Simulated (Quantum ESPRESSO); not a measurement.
# Band extrema and thermoelectric coefficients of GeCl2 (invented, CdI2 type), part 3 of 7

Wanted: the gap, valleys, effective masses and constant-relaxation-time transport of GeCl2 (invented, CdI2 type).

Quantum ESPRESSO 7.5; DFT PBEsol, scalar-relativistic, plane waves, GBRV ultrasoft pseudopotentials.

So far, gap on the ground-state mesh (eV): step 2 (a first look on a coarse mesh) 2.37; step 3 (relaxing the structure) 2.34. The relaxed cell has a = 3.851, c = 6.237 Å (conventional setting).

## Step 4: Ground state

The self-consistent density of the unstrained cell, on which its band runs build.

Input file scf.in:

```
&CONTROL
  calculation = 'scf'
  prefix      = 'x'
  outdir      = './tmp'
  pseudo_dir  = './pseudo'
  tprnfor     = .true.
  tstress     = .true.
/
&SYSTEM
  ibrav       = 0
  nat         = 3
  ntyp        = 2
  ecutwfc     = 45.0
  ecutrho     = 270.0
  occupations = 'fixed'
  nbnd        = 16
/
&ELECTRONS
  conv_thr         = 1.0d-12
  mixing_beta      = 0.7
  electron_maxstep = 100
/
ATOMIC_SPECIES
 Ge     72.6300  Ge.upf
 Cl     35.4500  Cl.upf
CELL_PARAMETERS angstrom
     3.851353676    0.000000000    0.000000000
    -1.925676838    3.335370122    0.000000000
     0.000000000    0.000000000    6.236632778
ATOMIC_POSITIONS crystal
 Ge     0.000000000   0.000000000   0.000000000
 Cl     0.333333333   0.666666667   0.235286238
 Cl     0.666666667   0.333333333   0.764713762
K_POINTS automatic
 9 9 4 0 0 0
```

The run is started by

```bash
> OMP_NUM_THREADS=1 mpirun -n 4 pw.x -nk 4 -in scf.in > scf.out
```

Log:

```text
[banner, memory and clock lines left out]
Program PWSCF v.7.5

     Message from routine setup:
     using ibrav=0 with symmetry is DISCOURAGED, use correct ibrav instead

     G-vector sticks info

     bravais-lattice index     =            0
     lattice parameter (alat)  =       7.2780  a.u.
     unit-cell volume          =     540.6351 (a.u.)^3
     number of atoms/cell      =            3
     number of atomic types    =            2
     number of electrons       =        28.00
     number of Kohn-Sham states=           16
     kinetic-energy cutoff     =      45.0000  Ry
     charge density cutoff     =     270.0000  Ry
     scf convergence threshold =      1.0E-12
     mixing beta               =       0.7000
     number of iterations used =            8  plain     mixing
     Exchange-correlation= SLA  PW   PSX  PSC
                           (   1   4  10   8   0   0   0)

     celldm(1)=   7.278004  celldm(2)=   0.000000  celldm(3)=   0.000000
     celldm(4)=   0.000000  celldm(5)=   0.000000  celldm(6)=   0.000000

     crystal axes: (cart. coord. in units of alat)
               a(1) = (   1.000000   0.000000   0.000000 )
               a(2) = (  -0.500000   0.866025   0.000000 )
               a(3) = (   0.000000   0.000000   1.619335 )

     reciprocal axes: (cart. coord. in units 2 pi/alat)
               b(1) = (  1.000000  0.577350 -0.000000 )
               b(2) = (  0.000000  1.154701  0.000000 )
               b(3) = (  0.000000 -0.000000  0.617537 )

     PseudoPot. # 1 for Ge read from file:
     ./pseudo/Ge.upf
     Pseudo is Ultrasoft + core correction, Zval = 14.0
     Using radial grid of  873 points,  6 beta functions with:
                l(1) =   0
                l(2) =   0
                l(3) =   1
                l(4) =   1
                l(5) =   2
                l(6) =   2
     Q(r) pseudized with  8 coefficients,  rinner =    1.400   1.400   1.400
                                                       1.400   1.400

     PseudoPot. # 2 for Cl read from file:
     ./pseudo/Cl.upf
     Pseudo is Ultrasoft + core correction, Zval =  7.0
     Using radial grid of  909 points,  6 beta functions with:
                l(1) =   0
                l(2) =   0
                l(3) =   1
                l(4) =   1
                l(5) =   2
                l(6) =   2
     Q(r) pseudized with  8 coefficients,  rinner =    1.300   1.300   1.300
                                                       1.300   1.300

     atomic species   valence    mass     pseudopotential
     Ge               14.00    72.63000     Ge( 1.00)
     Cl                7.00    35.45000     Cl( 1.00)

     12 Sym. Ops., with inversion, found

   Cartesian axes

     site n.     atom                  positions (alat units)
         1        Ge     tau(   1) = (   0.0000000   0.0000000   0.0000000  )
         2        Cl     tau(   2) = (  -0.0000000   0.5773503   0.3810073  )
         3        Cl     tau(   3) = (   0.5000000   0.2886751   1.2383280  )

     number of k points=    43
                       cart. coord. in units 2pi/alat
        k(    1) = (   0.0000000   0.0000000   0.0000000), wk =   0.0061728
        k(    2) = (   0.0000000   0.0000000   0.1543843), wk =   0.0123457
        k(    3) = (   0.0000000   0.0000000  -0.3087687), wk =   0.0061728
        k(    4) = (   0.0000000   0.1283001   0.0000000), wk =   0.0370370
        k(    5) = (   0.0000000   0.1283001   0.1543843), wk =   0.0370370
        k(    6) = (   0.0000000   0.1283001  -0.3087687), wk =   0.0370370
        k(    7) = (   0.0000000   0.2566001   0.0000000), wk =   0.0370370
        k(    8) = (   0.0000000   0.2566001   0.1543843), wk =   0.0370370
        k(    9) = (   0.0000000   0.2566001  -0.3087687), wk =   0.0370370
        k(   10) = (   0.0000000   0.3849002   0.0000000), wk =   0.0370370
        k(   11) = (   0.0000000   0.3849002   0.1543843), wk =   0.0370370
        k(   12) = (   0.0000000   0.3849002  -0.3087687), wk =   0.0370370
        k(   13) = (   0.0000000   0.5132002   0.0000000), wk =   0.0370370
        k(   14) = (   0.0000000   0.5132002   0.1543843), wk =   0.0370370
        k(   15) = (   0.0000000   0.5132002  -0.3087687), wk =   0.0370370
        k(   16) = (   0.1111111   0.1924501   0.0000000), wk =   0.0370370
[...]
k(   36) = (   0.3333333   0.5773503  -0.3087687), wk =   0.0123457
        k(   37) = (   0.0000000   0.1283001  -0.1543843), wk =   0.0370370
        k(   38) = (   0.0000000   0.2566001  -0.1543843), wk =   0.0370370
        k(   39) = (   0.0000000   0.3849002  -0.1543843), wk =   0.0370370
        k(   40) = (   0.0000000   0.5132002  -0.1543843), wk =   0.0370370
        k(   41) = (  -0.1111111   0.3207501  -0.1543843), wk =   0.0740741
        k(   42) = (  -0.1111111   0.4490502  -0.1543843), wk =   0.0740741
        k(   43) = (  -0.2222222   0.5132002  -0.1543843), wk =   0.0740741

     Dense  grid:    40411 G-vectors     FFT dimensions: (  40,  40,  64)

     Smooth grid:    21951 G-vectors     FFT dimensions: (  32,  32,  54)

     Initial potential from superposition of free atoms

     starting charge      27.9992, renormalised to      28.0000

     negative rho (up, down):  3.053E-02 0.000E+00
     Starting wfcs are   17 randomized atomic wfcs

     per-process dynamical memory:    56.7 Mb

     Self-consistent Calculation

     iteration #  1     ecut=    45.00 Ry     beta= 0.70
     Davidson diagonalization with overlap
     ethr =  1.00E-02,  avg # of iterations =  2.0

     Threshold (ethr) on eigenvalues was too large:
     Diagonalizing with lowered threshold

     Davidson diagonalization with overlap
     ethr =  3.57E-04,  avg # of iterations =  2.0

     negative rho (up, down):  3.115E-02 0.000E+00

     total energy              =    -279.72474285 Ry
     estimated scf accuracy    <       0.08741771 Ry

     iteration #  2     ecut=    45.00 Ry     beta= 0.70
     Davidson diagonalization with overlap
     ethr =  3.12E-04,  avg # of iterations =  3.1

     negative rho (up, down):  3.035E-02 0.000E+00

     total energy              =    -279.74365542 Ry
     estimated scf accuracy    <       0.09426358 Ry

     iteration #  3     ecut=    45.00 Ry     beta= 0.70
     Davidson diagonalization with overlap
     ethr =  3.12E-04,  avg # of iterations =  2.1

     negative rho (up, down):  3.001E-02 0.000E+00

     total energy              =    -279.76336018 Ry
     estimated scf accuracy    <       0.00072178 Ry

     iteration #  4     ecut=    45.00 Ry     beta= 0.70
     Davidson diagonalization with overlap
[...]
negative rho (up, down):  2.997E-02 0.000E+00

     total energy              =    -279.76359986 Ry
     estimated scf accuracy    <       0.00000001 Ry

     iteration #  9     ecut=    45.00 Ry     beta= 0.70
     Davidson diagonalization with overlap
     ethr =  5.25E-11,  avg # of iterations =  2.0

     negative rho (up, down):  2.997E-02 0.000E+00

     total energy              =    -279.76359986 Ry
     estimated scf accuracy    <          1.8E-09 Ry

     iteration # 10     ecut=    45.00 Ry     beta= 0.70
     Davidson diagonalization with overlap
     ethr =  6.49E-12,  avg # of iterations =  2.8

     negative rho (up, down):  2.997E-02 0.000E+00

     total energy              =    -279.76359986 Ry
     estimated scf accuracy    <          8.8E-12 Ry

     iteration # 11     ecut=    45.00 Ry     beta= 0.70
     Davidson diagonalization with overlap
     ethr =  1.00E-13,  avg # of iterations =  4.5

     negative rho (up, down):  2.997E-02 0.000E+00

     total energy              =    -279.76359986 Ry
     estimated scf accuracy    <          5.6E-12 Ry

     iteration # 12     ecut=    45.00 Ry     beta= 0.70
     Davidson diagonalization with overlap
     ethr =  1.00E-13,  avg # of iterations =  1.0

     negative rho (up, down):  2.997E-02 0.000E+00

     End of self-consistent calculation

          k = 0.0000 0.0000 0.0000 (  2767 PWs)   bands (ev):

   -21.0884 -21.0884 -21.0875 -21.0821 -21.0821 -12.1838 -11.3783  -3.8820
     0.7950   0.7950   0.8369   0.8369   1.1898   1.7660   5.3290   6.7864

          k = 0.0000 0.0000 0.1544 (  2761 PWs)   bands (ev):

   -21.0884 -21.0884 -21.0874 -21.0821 -21.0821 -12.1493 -11.4262  -3.7975
     0.7262   0.7694   0.7694   0.8675   0.8675   2.1994   5.2600   6.7489

          k = 0.0000 0.0000-0.3088 (  2786 PWs)   bands (ev):

   -21.0884 -21.0884 -21.0874 -21.0821 -21.0821 -12.1099 -11.4789  -3.7084
     0.4318   0.7548   0.7548   0.8872   0.8872   2.4632   5.1873   6.7122

          k = 0.0000 0.1283 0.0000 (  2769 PWs)   bands (ev):

   -21.0894 -21.0880 -21.0869 -21.0823 -21.0817 -12.1180 -11.3516  -3.9187
     0.1244   0.5112   0.6056   0.9843   1.1744   2.2567   5.6961   6.5823

          k = 0.0000 0.1283 0.1544 (  2757 PWs)   bands (ev):

   -21.0894 -21.0880 -21.0868 -21.0823 -21.0817 -12.0846 -11.3969  -3.8557
     0.2270   0.5394   0.5483   0.8912   0.9418   2.4314   5.6661   6.6608

          k = 0.0000 0.1283-0.3088 (  2762 PWs)   bands (ev):

   -21.0894 -21.0880 -21.0869 -21.0823 -21.0817 -12.0463 -11.4471  -3.7856
     0.2219   0.5195   0.5431   0.7111   0.9531   2.5869   5.5856   6.7563

          k = 0.0000 0.2566 0.0000 (  2747 PWs)   bands (ev):

   -21.0920 -21.0873 -21.0857 -21.0824 -21.0803 -11.9374 -11.2882  -4.0671
    -0.6621   0.0827   0.1570   1.0120   1.1068   2.6026   6.0083   6.9043

          k = 0.0000 0.2566 0.1544 (  2752 PWs)   bands (ev):

   -21.0920 -21.0873 -21.0857 -21.0824 -21.0803 -11.9078 -11.3257  -4.0562
    -0.4826   0.0994   0.1985   0.8443   0.9535   2.5136   6.2074   7.0600

          k = 0.0000 0.2566-0.3088 (  2738 PWs)   bands (ev):

[...]
k = 0.0000 0.3849 0.0000 (  2760 PWs)   bands (ev):

[...]
k = 0.0000 0.3849 0.1544 (  2759 PWs)   bands (ev):

[...]
k = 0.0000 0.3849-0.3088 (  2748 PWs)   bands (ev):

[...]
k = 0.0000 0.5132 0.0000 (  2746 PWs)   bands (ev):

[...]
k = 0.0000 0.5132 0.1544 (  2756 PWs)   bands (ev):

[...]
k = 0.0000 0.5132-0.3088 (  2754 PWs)   bands (ev):

[...]
k = 0.1111 0.1925 0.0000 (  2755 PWs)   bands (ev):

[...]
k = 0.1111 0.1925 0.1544 (  2754 PWs)   bands (ev):

[...]
k = 0.1111 0.1925-0.3088 (  2746 PWs)   bands (ev):

[...]
k = 0.1111 0.3208 0.0000 (  2757 PWs)   bands (ev):

[...]
k = 0.1111 0.3208 0.1544 (  2755 PWs)   bands (ev):

[...]
k = 0.1111 0.3208-0.3088 (  2748 PWs)   bands (ev):

[...]
k = 0.1111 0.4491 0.0000 (  2756 PWs)   bands (ev):

[...]
k = 0.1111 0.4491 0.1544 (  2756 PWs)   bands (ev):

[...]
k = 0.1111 0.4491-0.3088 (  2762 PWs)   bands (ev):

[...]
k = 0.1111 0.5774 0.0000 (  2762 PWs)   bands (ev):

[...]
k = 0.1111 0.5774 0.1544 (  2755 PWs)   bands (ev):

[...]
k = 0.1111 0.5774-0.3088 (  2770 PWs)   bands (ev):

[...]
k = 0.2222 0.3849 0.0000 (  2762 PWs)   bands (ev):

[...]
k = 0.2222 0.3849 0.1544 (  2755 PWs)   bands (ev):

[...]
k = 0.2222 0.3849-0.3088 (  2758 PWs)   bands (ev):

[...]
k = 0.2222 0.5132 0.0000 (  2760 PWs)   bands (ev):

[...]
k = 0.2222 0.5132 0.1544 (  2761 PWs)   bands (ev):

[...]
k = 0.2222 0.5132-0.3088 (  2752 PWs)   bands (ev):

[...]
k = 0.3333 0.5774 0.0000 (  2778 PWs)   bands (ev):

[...]
k = 0.3333 0.5774 0.1544 (  2754 PWs)   bands (ev):

[...]
k = 0.3333 0.5774-0.3088 (  2754 PWs)   bands (ev):

[...]
k = 0.0000 0.1283-0.1544 (  2757 PWs)   bands (ev):

[...]
k = 0.0000 0.2566-0.1544 (  2752 PWs)   bands (ev):

[...]
k = 0.0000 0.3849-0.1544 (  2759 PWs)   bands (ev):

[...]
k = 0.0000 0.5132-0.1544 (  2756 PWs)   bands (ev):

   -21.0971 -21.0871 -21.0856 -21.0805 -21.0765 -11.4709 -11.2522  -4.5797
    -1.6065  -0.2770  -0.1373   0.8709   0.8920   2.2213   6.2385   7.5305

          k =-0.1111 0.3208-0.1544 (  2755 PWs)   bands (ev):

   -21.0934 -21.0877 -21.0849 -21.0824 -21.0789 -11.7554 -11.2784  -4.2133
    -1.0288  -0.3334   0.1650   0.7560   1.0294   2.6802   6.3019   7.0927

          k =-0.1111 0.4491-0.1544 (  2756 PWs)   bands (ev):

   -21.0957 -21.0878 -21.0849 -21.0812 -21.0774 -11.5315 -11.2422  -4.4891
    -1.4604  -0.4578  -0.1549   0.7261   0.9731   2.5134   6.4257   7.4549

          k =-0.2222 0.5132-0.1544 (  2761 PWs)   bands (ev):

   -21.0945 -21.0897 -21.0834 -21.0810 -21.0781 -11.3874 -11.2410  -4.6094
    -1.3732  -0.9347  -0.4176   0.6225   0.9067   2.6602   6.9881   7.4538

     highest occupied, lowest unoccupied level (ev):     2.8450    5.1873

!    total energy              =    -279.76359986 Ry
     estimated scf accuracy    <          6.0E-13 Ry

     The total energy is the sum of the following terms:
     one-electron contribution =    -196.82023405 Ry
     hartree contribution      =     115.01949519 Ry
     xc contribution           =     -76.16451878 Ry
     ewald contribution        =    -121.79834222 Ry

     convergence has been achieved in  12 iterations

     negative rho (up, down):  2.997E-02 0.000E+00

     Forces acting on atoms (cartesian axes, Ry/au):

     atom    1 type  1   force =     0.00000000    0.00000000    0.00000000
     atom    2 type  2   force =     0.00000000    0.00000000    0.00001732
     atom    3 type  2   force =     0.00000000    0.00000000   -0.00001732

     Total force =     0.000024     Total SCF correction =     0.000002

     Computing stress (Cartesian axis) and pressure

     negative rho (up, down):  2.997E-02 0.000E+00
          total   stress  (Ry/bohr**3)                   (kbar)     P=       -0.41
  -0.00000298  -0.00000000   0.00000000           -0.44       -0.00        0.00
  -0.00000000  -0.00000298   0.00000000           -0.00       -0.44        0.00
   0.00000000   0.00000000  -0.00000247            0.00        0.00       -0.36

     XML data file, charge density, pseudopotentials, collected wavefunctions
```

Elapsed: 13 s, on 4 MPI ranks of Arm Neoverse V1, shared host; peak memory 0.1 GiB; 54 s of CPU time.

At this level the gap is 2.34 eV on the k-mesh of the self-consistent run, which can miss the band edges.

(Part 3 of 7 ends here.)

[Launcher and loader lines and one remark on files are left out of these logs.]

[Logs are printed without paths, hosts, clocks, repeated set-up lines and the standing remarks that a program may print on its own settings, such as how far it seeks lower states.]

[Hosts, paths, dates, database ids (printed as entryN), source tags and the programs' standing remarks are cut or masked in the printed files.]
